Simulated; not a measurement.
Entries from a set of simulations; values are calculated unless marked as measured.

### Y2N monolayer: the cell at rest

The cell holds 3 atoms: 1 N and 2 Y. Cell: a = 3.368 Å, b = 3.368 Å, c = 28.600 Å, α = 90.0°, β = 90.0°, γ = 120.0°. Vacuum lies along c.

```xyz
3
Lattice="3.3684 0.0000 0.0000 -1.6842 2.9172 0.0000 0.0000 0.0000 28.6000" Properties=species:S:1:pos:R:3
N     0.0000    0.0000   10.0000
Y     0.0000    1.9448   11.3193
Y     1.6842    0.9724    8.6807
```

```yaml
method: DFT LDA, scalar-relativistic, plane waves, PAW
program: unnamed code
settings_of_one_run: cutoff 420 eV, 18×18×1 k-mesh, Methfessel-Paxton occupations, smearing width 0.15 eV
cost: 3 runs, 26 s in all on 8 threads of Arm Neoverse V2, shared host (the runs of this entry)
notes: This run has no spin polarisation although its electron count is odd. Values taken over the cell’s volume include its vacuum. The program’s warnings: xc potential rough in thin density. The starting cell was built on a prototype and not taken from a measurement.
space_group_after_relaxation_within_0p01_a: P-3m1
lattice_constant_a: 3.368 Å
lattice_constant_b: 3.368 Å
area_per_atom: 3.27 Å²
```

The largest force component left is 8.3e-4 meV/Å, within the tolerances set. The relaxation keeps the symmetry of its start, so it says nothing on stability against lower symmetry.

[Logs are printed without paths, hosts, clocks, repeated set-up lines and the standing remarks that a program may print on its own settings, such as how far it seeks lower states.]

[Hosts, paths, dates, database ids (printed as entryN), source tags and the programs' standing remarks are cut or masked in the printed files.]
